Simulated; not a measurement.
# λ, α²F and ρ(T) of AlPt (P2_13), part 2 of 4

Question: is the lattice of AlPt (P2_13) stable, and if so, what are its coupling constant and resistivity?

DFT LDA, scalar-relativistic, plane waves, PAW; PAW set soft_1.

So far. Step 2 (Relaxing cell and atoms): The largest force is now 0.0035 eV/Å and the largest stress component 0.038 GPa. Step 3 (Relaxing tightly for phonons): The largest force is now 6.4e-4 eV/Å and the largest stress component 0.0087 GPa, small enough for phonons. The relaxed cell has a = 4.834 Å (conventional setting).

## Step 4: Phonons by linear response: q 2×2×2, k 4×4×4

Couplings are defined for a stable lattice alone, so phonons come first.

Contents of input.yaml:

```yaml
crystal:
  lattice:
    - [4.8336331376, 0.0, 0.0]
    - [0.0, 4.8336331376, 0.0]
    - [0.0, 0.0, 4.8336331376]
  atoms:
    - { symbol: Al, position: [0.8440375876, 0.8440375876, 0.8440375876] }
    - { symbol: Al, position: [0.6559624124, 0.1559624124, 0.3440375876] }
    - { symbol: Al, position: [0.3440375876, 0.6559624124, 0.1559624124] }
    - { symbol: Al, position: [0.1559624124, 0.3440375876, 0.6559624124] }
    - { symbol: Pt, position: [0.1544469818, 0.1544469818, 0.1544469818] }
    - { symbol: Pt, position: [0.3455530182, 0.8455530182, 0.6544469818] }
    - { symbol: Pt, position: [0.6544469818, 0.3455530182, 0.8455530182] }
    - { symbol: Pt, position: [0.8455530182, 0.6544469818, 0.3455530182] }
kpoints:
  mp_grid: { grid: [4, 4, 4] }
hamiltonian:
  xc: lda
  pseudopotentials: { kind: paw, paw: { folder: soft_1 }, xc_functional: pbe }
scf:
  occupations: { method: methfessel_paxton, width: 0.2 }
output:
  eigenvalues: true
phonons:
  method: dfpt
  qmesh: [2, 2, 2]
  temperatures: { t_max: 1000, t_step: 50 }
  qpath:
    path:
      - [[0.0, 0.0, 0.0], [0.0, 0.5, 0.0], [0.5, 0.5, 0.0], [0.0, 0.0, 0.0], [0.5, 0.5, 0.5], [0.0, 0.5, 0.0]]
      - [[0.5, 0.5, 0.5], [0.5, 0.5, 0.0], [0.5, 0.0, 0.0]]
    npoints: 10
```

Command:

```sh
$ dft run input.yaml --threads 8 --pin off --max-ram 20480MiB --backend cpu --events-out ev --progress --plain --runs-dir out
```

Numbers of over 12 decimals in the logs are rounded to 6 here.

What it wrote:

```text
Warning: phonons: the dynamical matrix that this run interpolates holds no multipole term above the dipole-dipole one, and a site of this crystal is no centre of inversion, so its interpolated transverse optical and acoustic branches and sound speeds can stay off near Gamma, and the density of states and the thermodynamics with them. What a run solves at a wave vector of phonons.qpoints, Gamma apart, where the deck admits one, is free of this, and under fd what a larger phonons.supercell samples
[...]
Crystal: 8 atoms, lattice volume = 112.933 Å³
Basis set: ecut = 420 eV, 2205 PW (Γ), exchange–correlation on 72×72×72 points (8 copies of the dense FFT grid, shifted against one another)
Bands: 51, of which v1, the nominal top of the filled ones, is band 42 counted from 1 (41 counted from 0)
Symmetry: 12 space group operations
k-points: 11 of 64 (time reversal used)
[...]
SCF iter   1: F=—  HF=-51049.341485 eV  |F-HF|=—  |Δ(HF+E_count)|=         —  Δρ=1.06e-1  dr2=1.58e1  ethr=3.10e-3  ⟨swp⟩=6.7  Hψ=2162  notcnv=0  defer=1
[...]
SCF iter  10: F=-51045.283361 eV  HF=-51045.283361 eV  |F-HF|=4.37e-11  |Δ(HF+E_count)|=  1.46e-11  S|Δr|=    0.00e0  Δρ=1.21e-8  dr2=1.56e-13  ethr=1.00e-12  ⟨swp⟩=11.4  Hψ=2500  notcnv=0
SCF 1 converged in 10 iterations: F = -51045.283361 eV  dr2 = 1.56e-13
[...]
SCF iter   1: F=—  HF=-51045.283350 eV  |F-HF|=—  |Δ(HF+E_count)|=         —  Δρ=1.43e-7  dr2=2.29e-11  ethr=6.80e-8  ⟨swp⟩=3.0  Hψ=3530  notcnv=0
eigensolver tolerance schedule: the retry pair's looser diagonalisation over-reported the residual by 2490534.38 of it (diagonalisation noise at an unbounded share of the residual, at the tolerance the schedule requests for it); recorded, not acted on — ethr = c·dr2/N_el stays at c = 1.0e-1
[...]
SCF iter   2: F=—  HF=-51045.283361 eV  |F-HF|=—  |Δ(HF+E_count)|=   1.06e-5  S|Δr|=    0.00e0  Δρ=8.59e-8  dr2=9.43e-12  ethr=1.00e-12  ⟨swp⟩=5.3  Hψ=2673  notcnv=0
SCF iter   3: F=-51045.283361 eV  HF=-51045.283361 eV  |F-HF|=0.00e0  |Δ(HF+E_count)|=    0.00e0  S|Δr|=    0.00e0  Δρ=4.88e-8  dr2=2.65e-12  ethr=1.00e-12  ⟨swp⟩=1.0  Hψ=1166  notcnv=0
SCF 2 converged in 3 iterations: F = -51045.283361 eV  dr2 = 2.65e-12
[...]
phonons: the bands overlap, so this run is a metal and interpolates without the dipole-dipole term. If the crystal is really an insulator or semiconductor, its LO-TO splitting is missing
NSCF: frozen V_eff on 11 k-points
[...]
DFPT response loops at q = (0, 0, 0) (fractional): preconditioner auto → Kerker (q_TF=auto, 2.597 Å⁻¹) (partly filled bands, converged f_vac=0.000); β = 1.00, the filter's whole step (`scf.mixing.beta` (0.50) is not read by the response loops under this deck's `scf.mixing.preconditioner`; to damp them name `kerker` or `kerker_dos`, under which they read `scf.mixing.beta`, and type it under 1.00, their step now; both keys bind the ground state too); Broyden in place of MSR1
[...]
SCF converged after 10 iterations
Stability not checked: this state was not tested for a lower state beside it, because cold or Methfessel-Paxton smearing, or corrected tetrahedra, fill the levels in a way that the test cannot read (fill_not_monotonic; see scf.lower_state_search)
Free energy (F): -51045.283361 eV
[...]
Internal energy: -51045.275624 eV  (E = F + TS)
E sigma→0 (E₀):  -51045.281426 eV
Entropy (-TS):   -0.007737 eV (-0.967 meV/atom)
Fermi energy:    17.322607 eV
[...]
--- Band table (eV; the first three rows and the last of 11) ---
  k-point 0: bands = [... 38 lower, 15.2795, 15.2795, 16.8671, 16.8671, 16.8671, 21.3488, 21.3488, 21.3488, ... 5 higher]
  k-point 1: bands = [... 38 lower, 15.3843, 15.5981, 16.4908, 16.6216, 18.5325, 19.6971, 19.8504, 20.3309, ... 5 higher]
  k-point 2: bands = [... 38 lower, 15.5316, 15.5316, 16.3597, 16.3597, 18.3383, 18.3383, 19.8792, 19.8792, ... 5 higher]
  k-point 10: bands = [... 38 lower, 14.5058, 14.5058, 16.2538, 16.2538, 16.2538, 16.2538, 23.6366, 23.6366, ... 5 higher]
--- Phonons (Γ-DFPT): 2 representative perturbations + reference (Σ response iterations 7) ---
  ASR residual: 1.135e-5 → 0.000e0 eV/Å²; symmetrization residual: 1.351e-5 eV/Å²
  ASR residual per site (eV/Å²): 1.14e-5 1.14e-5 1.14e-5 1.14e-5 6.98e-6 6.98e-6 6.98e-6 6.98e-6
  Γ frequencies (cm⁻¹): 0.00 0.00 0.00 99.21 106.81 106.81 108.20 108.20 108.20 122.85 122.85 122.85 258.68 258.68 258.68 268.92 268.92 306.65 309.30 309.30 309.30 348.07 348.07 348.07
--- Phonons (arbitrary-q DFPT): 4 irreducible q on the 2×2×2 mesh ---
  q = [0.0000, 0.0000, 0.0000] (star 1, of the zone-centre solve; hermiticity 2.71e-6, symmetrization 3.25e-12): -0.00 -0.00 -0.00 99.21 106.81 106.81 108.20 108.20 108.20 122.85 122.85 122.85 258.68 258.68 258.68 268.92 268.92 306.65 309.30 309.30 309.30 348.07 348.07 348.07
  q = [0.0000, 0.0000, -0.5000] (star 3, 6 solved perturbations on 36 of 64 k-point pairs; hermiticity 2.70e-6, symmetrization 1.02e-13): 69.32 69.32 76.22 76.22 97.55 97.55 107.71 107.71 116.36 116.36 129.13 129.13 260.85 260.85 262.99 262.99 295.43 295.43 319.93 319.93 325.82 325.82 365.07 365.07
[...]
sum rule: each row above includes the acoustic sum rule's correction from the zone centre's row sums; it moved no ω² by more than (0.37 cm⁻¹)²
  mesh force constants: q→R imaginary residual 7.68e-18; ASR residual 1.135e-5 → 0.000e0 eV/Å²; symmetrization residual 7.105e-15 eV/Å²
  interpolated dispersion: 72 rows × 24 modes
  density of states and harmonic sums: on the 14×14×14 q-mesh, interpolated from the force constants of a 2×2×2 supercell (no non-analytic term)
  largest difference from the sums on the solved wave vectors: F 9.76e-2 eV, S 1.30e-4 and C_V 3.22e-5 eV/K
  zero-point energy: 0.302469 eV/cell   skipped modes (ω ≤ 0): 3   left out of the sums: 4.56e-5 of the cell's modes: C_V's classical limit lies that fraction below 3 k_B per atom; for a crystal, a wire or a layer, F and S can be off by more, and a phonons.interpolated_qmesh denser along its periods is the remedy for the sampling
```

The job ended after 63 s (8 threads of Arm Neoverse V2, shared host; peak memory 1.1 GiB).

The column dr2 measures how far the density is from self-consistency, as an energy; F and HF (Harris–Foulkes) agree once it is small.

This step gave:

| Quantity | Value |
| --- | --- |
| zero point energy | 0.3025 eV/cell |
| share of imaginary modes in the plain interpolation between solved wavevectors | 0 |
| highest frequency, solved or plainly interpolated | 383.3 cm⁻¹ |
| Debye temperature (second moment) | 427 K |

Solved on the 2×2×2 mesh alone; all other wavevectors are interpolated. The phonon branches at the labelled points (cm⁻¹):

```tsv
point	branch 1	branch 2	branch 3	branch 4	branch 21	branch 22	branch 23	branch 24
Γ	0	0	0	99	309	348	348	348
halfway	37	41	71	95	320	332	351	366
X	69	69	76	76	326	326	365	365
halfway	77	77	79	79	332	332	369	369
M	80	80	92	92	333	333	376	376
halfway	52	55	90	92	328	333	353	372
Γ	0	0	0	99	309	348	348	348
halfway	62	62	88	96	331	340	357	378
R	88	88	88	88	376	376	376	376
halfway	77	77	84	84	341	341	376	376
X	69	69	76	76	326	326	365	365
jump to R	88	88	88	88	376	376	376	376
halfway	82	82	90	90	352	352	381	381
M	80	80	92	92	333	333	376	376
halfway	72	72	84	84	330	330	370	370
X1	69	69	76	76	326	326	365	365
```

Among the solved wavevectors the lowest mode, translations apart, is 69.3 cm⁻¹, so these are real on this k mesh.

[end of part 2 of 4]

[Logs are printed without paths, hosts, clocks, repeated set-up lines and the standing remarks that a program may print on its own settings, such as how far it seeks lower states.]

[Hosts, paths, dates, database ids (printed as entryN), source tags and the programs' standing remarks are cut or masked in the printed files.]
